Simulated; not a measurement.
# Ti2C(OH)2 MXene monolayer in a perpendicular field, part 4 of 5

Aim: how the Ti2C(OH)2 MXene monolayer screens a field along its normal, and what the field does to its bands. A positive field points along +c.

Plane-wave DFT, PBE-D3(BJ), built-in PAW (set soft_1); PAW set soft_1 (the session's first sound run).

So far, equivalent conductor thickness p/(ε₀AE) (Å): step 9 (response, atoms held, PBE D3(BJ)) 13.2; step 12 (ions relaxed, PBE D3(BJ)) 13.3; step 15 (LDA) 12.5.

### 17. Same geometry, cutoff 420 eV, functional PBE (run 2)

Level of this step: plane-wave DFT, PBE, built-in PAW (set soft_1); PAW set soft_1.

The same run in the opposite field.

input.yaml

```yaml
crystal:
  lattice:
    - [3.0386473194, 0.0, 0.0]
    - [-1.5193236597, 2.6315457717, 0.0]
    - [0.0, 0.0, 24.7821171797]
  atoms:
    - { symbol: H, position: [0.3333333333, 0.6666666667, 0.3631650974] }
    - { symbol: O, position: [0.3333333333, 0.6666666667, 0.4024046563] }
    - { symbol: Ti, position: [0.6666666667, 0.3333333333, 0.4535429129] }
    - { symbol: C, position: [0.0, 0.0, 0.5] }
    - { symbol: Ti, position: [0.3333333333, 0.6666666667, 0.5464570871] }
    - { symbol: O, position: [0.6666666667, 0.3333333333, 0.5975953437] }
    - { symbol: H, position: [0.6666666667, 0.3333333333, 0.6368349026] }
kpoints:
  mp_grid: { grid: [12, 12, 1] }
hamiltonian:
  xc: pbe
  pseudopotentials: { kind: paw, paw: { folder: soft_1 } }
scf:
  occupations: { method: fermi_dirac, width: 0.05 }
  convergence: { dr2_threshold: 1.0e-09 }
efield:
  axis: 3
  dipole_correction: true
  ramp_position: 0.9197
  ramp_width: 0.1606
  amplitude: -0.1
output:
  write_potential: true
  write_density: true
  volumetric_format: npy
```

Run with:

```bash
> dft run input.yaml --threads 4 --pin off --max-ram 6144MiB --backend cpu --events-out ev --progress --plain --runs-dir out
```

Numbers of over 12 decimals in the logs are rounded to 6 here.

Log:

```text
[...]
Crystal: 7 atoms, lattice volume = 198.166 Å³
Basis set: ecut = 420 eV, 3851 PW (Γ)
Bands: 28, of which v1, the nominal top of the filled ones, is band 21 counted from 1 (20 counted from 0)
Symmetry: 6 space group operations
k-points: 19 of 144 (time reversal used)
[...]
k-point 0: bands = [... 17 lower, -2.0122, 0.0441, 0.0441, 1.9848, 2.2767, 2.3250, 2.3250, 2.4672, ... 3 higher]
  k-point 1: bands = [... 17 lower, -1.8296, -0.3158, -0.0613, 2.0553, 2.2048, 2.3689, 2.4680, 2.6646, ... 3 higher]
  k-point 2: bands = [... 17 lower, -1.5952, -1.0510, -0.2689, 1.7304, 2.4324, 2.6318, 2.8181, 3.1211, ... 3 higher]
  k-point 18: bands = [... 17 lower, -2.0762, -2.0738, -1.1293, 2.9804, 3.3100, 3.3117, 4.2355, 4.2356, ... 3 higher]
[key lines of the parts left out:]
SCF converged after 31 iterations
Free energy (F): -6421.744857 eV
Fermi energy:    2.291158 eV
Dipole field:    D = -0.053212 V/Å  (p = -0.058274 e·Å, saw-weighted, corrected)
```

Elapsed: 9.4 s, on 4 threads of Arm Neoverse V1, shared host; peak memory 0.49 GiB; 36 s of CPU time.

The dipole is -0.0583 e·Å.

### 18. Response at this level

This step: plane-wave DFT, PBE, built-in PAW (set soft_1); response to a field along the normal, atoms held; PAW set soft_1.

The induced dipole is that of a conductor 13.18 Å thick.

### 19. Same geometry, cutoff 500 eV, functional r2SCAN

This step: plane-wave DFT, r2SCAN, built-in PAW (set soft_1); PAW set soft_1.

The geometry is kept and the functional is r2SCAN; other changes against the main runs: SCF threshold 1.0e-10 → 1.0e-09 eV, cutoff 420 → 500, k-mesh 18×18×1 → 12×12×1 and no dispersion term, which doesn't act on the electrons.

input.yaml: that of step 17 with these lines changed.

```diff
@@ -16,3 +16,3 @@
 hamiltonian:
-  xc: pbe
+  xc: r2scan
   pseudopotentials: { kind: paw, paw: { folder: soft_1 } }
@@ -26,3 +26,3 @@
   ramp_width: 0.1606
-  amplitude: -0.1
+  amplitude: 0.1
 output:
```

Log:

```text
[...]
Crystal: 7 atoms, lattice volume = 198.166 Å³
Basis set: ecut = 500 eV, 5107 PW (Γ), exchange–correlation on 96×96×768 points (64 copies of the dense FFT grid, shifted against one another)
Bands: 28, of which v1, the nominal top of the filled ones, is band 21 counted from 1 (20 counted from 0)
Symmetry: 6 space group operations
k-points: 19 of 144 (time reversal used)
[...]
k-point 0: bands = [... 17 lower, -2.2766, -0.1798, -0.1798, 2.0388, 2.3117, 2.3808, 2.3808, 2.5204, ... 3 higher]
  k-point 1: bands = [... 17 lower, -2.1052, -0.5365, -0.2803, 2.1149, 2.2568, 2.4237, 2.5238, 2.7136, ... 3 higher]
  k-point 2: bands = [... 17 lower, -1.8662, -1.2817, -0.4819, 1.7674, 2.5187, 2.7274, 2.8800, 3.1855, ... 3 higher]
  k-point 18: bands = [... 17 lower, -2.3687, -2.3660, -1.3877, 3.0481, 3.3907, 3.3927, 4.3516, 4.3520, ... 3 higher]
[key lines of the parts left out:]
SCF converged after 36 iterations
Free energy (F): -6434.937593 eV
Fermi energy:    2.345072 eV
Dipole field:    D = 0.057471 V/Å  (p = 0.062939 e·Å, saw-weighted, corrected)
```

The job ended after 22 s (4 threads; peak memory 0.86 GiB; 87 s of CPU time).

The dipole is 0.0629 e·Å.

### 20. Same geometry, cutoff 500 eV, functional r2SCAN (run 2)

The same run in the opposite field.

input.yaml: that of step 19 with these lines changed.

```diff
@@ -26,3 +26,3 @@
   ramp_width: 0.1606
-  amplitude: 0.1
+  amplitude: -0.1
 output:
```

Log:

```text
[...]
Crystal: 7 atoms, lattice volume = 198.166 Å³
Basis set: ecut = 500 eV, 5107 PW (Γ), exchange–correlation on 96×96×768 points (64 copies of the dense FFT grid, shifted against one another)
Bands: 28, of which v1, the nominal top of the filled ones, is band 21 counted from 1 (20 counted from 0)
Symmetry: 6 space group operations
k-points: 19 of 144 (time reversal used)
[...]
k-point 0: bands = [... 17 lower, -2.2766, -0.1799, -0.1799, 2.0388, 2.3116, 2.3807, 2.3807, 2.5203, ... 3 higher]
  k-point 1: bands = [... 17 lower, -2.1052, -0.5365, -0.2803, 2.1148, 2.2568, 2.4237, 2.5238, 2.7135, ... 3 higher]
  k-point 2: bands = [... 17 lower, -1.8662, -1.2817, -0.4819, 1.7673, 2.5186, 2.7274, 2.8800, 3.1854, ... 3 higher]
  k-point 18: bands = [... 17 lower, -2.3687, -2.3661, -1.3878, 3.0480, 3.3907, 3.3926, 4.3515, 4.3519, ... 3 higher]
[key lines of the parts left out:]
SCF converged after 38 iterations
Free energy (F): -6434.937593 eV
Fermi energy:    2.345005 eV
Dipole field:    D = -0.057509 V/Å  (p = -0.062980 e·Å, saw-weighted, corrected)
```

The job ended after 24 s (4 threads; peak memory 0.87 GiB).

The dipole is -0.0630 e·Å.

### 21. Response at this level

This step: plane-wave DFT, r2SCAN, built-in PAW (set soft_1); response to a field along the normal, atoms held; PAW set soft_1.

The induced dipole is that of a conductor 14.25 Å thick.

### 22. Same geometry, cutoff 420 eV, functional HSE06

This step: plane-wave DFT, HSE06, built-in PAW (set soft_1); PAW set soft_1.

The geometry is kept and the functional is HSE06; other changes against the main runs: SCF threshold 1.0e-10 → 1.0e-09 eV, k-mesh 18×18×1 → 12×12×1 and no dispersion term, which doesn't act on the electrons.

input.yaml: that of step 20 with these lines changed.

```diff
@@ -16,3 +16,3 @@
 hamiltonian:
-  xc: r2scan
+  xc: hse06
   pseudopotentials: { kind: paw, paw: { folder: soft_1 } }
@@ -26,3 +26,3 @@
   ramp_width: 0.1606
-  amplitude: -0.1
+  amplitude: 0.1
 output:
```

Log:

```text
[...]
Crystal: 7 atoms, lattice volume = 198.166 Å³
Basis set: ecut = 420 eV, 3851 PW (Γ)
Bands: 28, of which v1, the nominal top of the filled ones, is band 21 counted from 1 (20 counted from 0)
Symmetry: 6 space group operations
k-points: 19 of 144 (time reversal used)
[...]
k-point 2: bands = [... 17 lower, -2.5556, -1.8906, -1.0097, 1.6569, 2.5860, 2.7879, 3.0397, 3.3255, ... 1 higher]
  k-point 18: bands = [... 17 lower, -3.1532, -3.1512, -2.0150, 3.2424, 3.6352, 3.6367, 4.8187, 4.8192, ... 1 higher]
  guard bands above this table: 2 of the run's 28 bands, where the rule asks 3: the bands that hold charge and the lowest empty level above them stay in the table. The solve was not asked for them (output.publish_guard_bands: true or output.eigenvalues: true publishes all)
[key lines of the parts left out:]
Free energy (F): -6420.416026 eV
Fermi energy:    2.390680 eV
Dipole field:    D = 0.055940 V/Å  (p = 0.061261 e·Å, saw-weighted, corrected)
```

Elapsed: 1.9 min, on 4 threads; peak memory 3.4 GiB.

The dipole is 0.0613 e·Å.

### 23. Same geometry, cutoff 420 eV, functional HSE06 (run 2)

The same run in the opposite field.

input.yaml: that of step 22 with these lines changed.

```diff
@@ -26,3 +26,3 @@
   ramp_width: 0.1606
-  amplitude: 0.1
+  amplitude: -0.1
 output:
```

Log:

```text
[...]
Crystal: 7 atoms, lattice volume = 198.166 Å³
Basis set: ecut = 420 eV, 3851 PW (Γ)
Bands: 28, of which v1, the nominal top of the filled ones, is band 21 counted from 1 (20 counted from 0)
Symmetry: 6 space group operations
k-points: 19 of 144 (time reversal used)
[...]
--- Band table (eV; the first three rows and the last of 19) ---
  k-point 0: bands = [... 17 lower, -2.9584, -0.6898, -0.6898, 2.0532, 2.3470, 2.4454, 2.4454, 2.6379, ... 1 higher]
  k-point 1: bands = [... 17 lower, -2.7989, -1.0741, -0.7949, 2.1321, 2.2724, 2.4699, 2.6130, 2.8362, ... 1 higher]
  k-point 2: bands = [... 17 lower, -2.5556, -1.8906, -1.0097, 1.6569, 2.5860, 2.7879, 3.0397, 3.3255, ... 1 higher]
  k-point 18: bands = [... 17 lower, -3.1532, -3.1512, -2.0150, 3.2424, 3.6352, 3.6367, 4.8187, 4.8192, ... 1 higher]
[...]
[key lines of the parts left out:]
Free energy (F): -6420.416026 eV
Fermi energy:    2.390682 eV
Dipole field:    D = -0.055941 V/Å  (p = -0.061263 e·Å, saw-weighted, corrected)
```

Wall time 2 min (4 threads); peak memory 3.4 GiB; 7.5 min of CPU time.

The dipole is -0.0613 e·Å.

### 24. The series together

Times are for 4 threads of Arm Neoverse V1, shared host. The series side by side:

| no. | functional | field | dipole along the normal (e·Å) | time | memory (GiB) |
| --- | --- | --- | --- | --- | --- |
| 1 | lda | 0.1 V/Å | 0.05510 | 8.1 s | 0.48 |
| 2 | lda | -0.1 V/Å | -0.05511 | 8 s | 0.48 |
| 3 | pbe | 0.1 V/Å | 0.05825 | 9.8 s | 0.49 |
| 4 | pbe | -0.1 V/Å | -0.05827 | 9.4 s | 0.49 |
| 5 | r2scan | 0.1 V/Å | 0.06294 | 22 s | 0.86 |
| 6 | r2scan | -0.1 V/Å | -0.06298 | 24 s | 0.87 |
| 7 | hse06 | 0.1 V/Å | 0.06126 | 1.9 min | 3.4 |
| 8 | hse06 | -0.1 V/Å | -0.06126 | 2 min | 3.4 |

### 25. Response at this level

This step: plane-wave DFT, HSE06, built-in PAW (set soft_1); response to a field along the normal, atoms held; PAW set soft_1.

The induced dipole is that of a conductor 13.86 Å thick.

### 26. Varying the input

This step: plane-wave DFT, PBE-D3(BJ), built-in PAW (set soft_1), but for the change named below.

A run with a changed input: it repeats the earlier run at 0.03 V/Å with scf.occupations.width from 0.05 removed, scf.occupations.method from fermi_dirac to tetrahedron and magnetization to spin_polarized: true.

input.yaml

```yaml
crystal:
  lattice:
    - [3.0386473194, 0.0, 0.0]
    - [-1.5193236597, 2.6315457717, 0.0]
    - [0.0, 0.0, 24.7821171797]
  atoms:
    - { symbol: H, position: [0.3333333333, 0.6666666667, 0.3631650974], spin: 0.2 }
    - { symbol: O, position: [0.3333333333, 0.6666666667, 0.4024046563], spin: 0.2 }
    - { symbol: Ti, position: [0.6666666667, 0.3333333333, 0.4535429129], spin: 0.2 }
    - { symbol: C, position: [0.0, 0.0, 0.5], spin: 0.2 }
    - { symbol: Ti, position: [0.3333333333, 0.6666666667, 0.5464570871], spin: 0.2 }
    - { symbol: O, position: [0.6666666667, 0.3333333333, 0.5975953437], spin: 0.2 }
    - { symbol: H, position: [0.6666666667, 0.3333333333, 0.6368349026], spin: 0.2 }
kpoints:
  mp_grid: { grid: [18, 18, 1] }
  band_path:
    path: [[0, 0, 0], [0.5, 0, 0], [0.33333333, 0.33333333, 0], [0, 0, 0]]
    npoints: 16
hamiltonian:
  xc: pbe
  dispersion: d3bj
  pseudopotentials: { kind: paw, paw: { folder: soft_1 } }
scf:
  occupations: { method: tetrahedron }
  convergence: { dr2_threshold: 1.0e-10 }
efield:
  axis: 3
  dipole_correction: true
  ramp_position: 0.97
  ramp_width: 0.06
  amplitude: 0.03
output:
  write_potential: true
  write_density: true
  volumetric_format: npy
magnetization:
  spin_polarized: true
```

Log:

```text
[...]
Crystal: 7 atoms, lattice volume = 198.166 Å³
Basis set: ecut = 420 eV, 3851 PW (Γ)
Bands: 29, of which v1, the nominal top of the filled ones, is band 21 counted from 1 (20 counted from 0)
Symmetry: 6 space group operations
k-points: 37 of 324 (time reversal used)
[...]
Starting moments: Σ|m| = 1.4 μB on 7 of 7 sites
[...]
SCF iter   1: F=—  HF=-6431.332387 eV  |F-HF|=—  |Δ(HF+E_count)|=         —  Δρ=5.45e-2 (↑4.85e-2 ↓5.45e-2)  dr2=3.21e1  dr2_m=1.88e-1  M=0.101 μB ∫|m|=0.133 μB  β_m=0.30  ethr=3.10e-3  p=0.010 e·Å  D=9.37e-3 V/Å  ΔV_dip=-0.23 eV  dr2_dipole=3.72e-5  V_vac-E_F(+/−)=8.12/7.68 eV  ⟨swp⟩=9.0  Hψ=11311  notcnv=0
[...]
SCF iter   9: F=—  HF=-6423.075888 eV  |F-HF|=—  |Δ(HF+E_count)|=   3.41e-3  Δρ=2.13e-3 (↑2.13e-3 ↓1.27e-3)  dr2=3.00e-1  dr2_m=1.70e-3  M=0.016 μB ∫|m|=0.022 μB  β_m=0.34  ethr=2.18e-4  p=0.003 e·Å  D=2.67e-3 V/Å  ΔV_dip=-0.07 eV  dr2_dipole=6.65e-2  V_vac-E_F(+/−)=1.87/1.26 eV  ⟨swp⟩=1.3  Hψ=2229  notcnv=0  defer=168
[...]
spin-set hold released at iteration 9 (site moments contracting): the magnetisation degrees of freedom join the quasi-Newton model from the next iteration; the mixer history was flushed
SCF iter  10: F=—  HF=-6423.297895 eV  |F-HF|=—  |Δ(HF+E_count)|=   2.22e-1  Δρ=6.24e-3 (↑6.24e-3 ↓6.15e-3)  dr2=2.80e0  dr2_m=6.31e-4  M=0.026 μB ∫|m|=0.029 μB  β_m=0.35  ethr=2.18e-4  p=0.117 e·Å  D=1.07e-1 V/Å  ΔV_dip=-2.66 eV  dr2_dipole=9.42e-1  V_vac-E_F(+/−)=1.93/3.91 eV  ⟨swp⟩=6.3  Hψ=7175  notcnv=0  defer=106  κ⁻¹=1.0e0(r=1)
[...]
SCF iter  27: F=-6423.061009 eV  HF=-6423.061009 eV  |F-HF|=5.18e-11  |Δ(HF+E_count)|=   4.73e-8  Δρ=6.24e-8 (↑6.24e-8 ↓5.70e-8)  dr2=1.69e-11  dr2_m=1.33e-12  M=0.010 μB ∫|m|=0.011 μB  ethr=1.00e-12  p=0.018 e·Å  D=1.61e-2 V/Å  ΔV_dip=-0.40 eV  dr2_dipole=7.11e-13  V_vac-E_F(+/−)=2.10/1.82 eV  ⟨swp⟩=7.1  Hψ=12002  notcnv=0
SCF 1 converged in 27 iterations: F = -6423.061009 eV  dr2 = 1.69e-11
[...]
this state was not tested for a lower state beside it, because cold or Methfessel-Paxton smearing, or corrected tetrahedra, fill the levels in a way that the test cannot read (fill_not_monotonic; see scf.lower_state_search)
[...]
SCF converged after 27 iterations
Magnetization: 0.0103 μB (21.0052 up, 20.9948 down)
Absolute magnetization: 0.0106 μB (∫|ρ↑−ρ↓|, with the PAW one-centre terms)
[...]
Per-site moments (μB) at R_I (Å): [(5.0276298671394844e-5, 0.401131), (0.000173014, 0.401131), (0.000298842, 0.865591), (4.892179309807565e-5, 0.865591), (0.000219439, 0.865591), (0.000150828, 0.401131), (4.6508260977210595e-5, 0.401131)]
Free energy (F): -6423.061009 eV
[...]
Internal energy: -6423.061023 eV  (E = F + TS)
E sigma→0 (E₀):  -6423.061009 eV
Entropy (-TS):   0.000014 eV (0.002 meV/atom)
Fermi energy:    2.303469 eV
Dipole field:    D = 0.016099 V/Å  (p = 0.017631 e·Å, saw-weighted, corrected)
Work function:   not extracted (applied field tilts the vacuum); planar V_es + V_field profile in the machine report
[...]
--- Band table (eV; the first three rows and the last of 74) ---
  k-point 0 ↑: bands = [... 17 lower, -1.9627, 0.0958, 0.0958, 2.0119, 2.2936, 2.3716, 2.3716, 2.4950, ... 4 higher]
  k-point 1 ↑: bands = [... 17 lower, -1.8652, -0.0752, 0.0460, 2.0526, 2.2982, 2.3491, 2.4376, 2.5848, ... 4 higher]
  k-point 2 ↑: bands = [... 17 lower, -1.6961, -0.4940, -0.0764, 2.0510, 2.2483, 2.4529, 2.6150, 2.8304, ... 4 higher]
  k-point 36 ↓: bands = [... 17 lower, -2.0225, -2.0218, -1.0756, 3.0268, 3.3567, 3.3573, 4.2786, 4.2787, ... 4 higher]
```

Wall time 34 s (4 threads); peak memory 0.79 GiB.

Numbers from this step:

```yaml
total_moment: 0.01031 μB
dipole_along_the_normal: 0.01763 e·Å
```

(Continued in part 5 of 5.)

[Logs are printed without paths, hosts, clocks, repeated set-up lines and the standing remarks that a program may print on its own settings, such as how far it seeks lower states.]

[Hosts, paths, dates, database ids (printed as entryN), source tags and the programs' standing remarks are cut or masked in the printed files.]

[Maps of the electrostatic potential energy from the program leave out the sawtooth potential of an applied field or a dipole correction, so their vacuum need not be flat; planar profiles and work functions include it.]
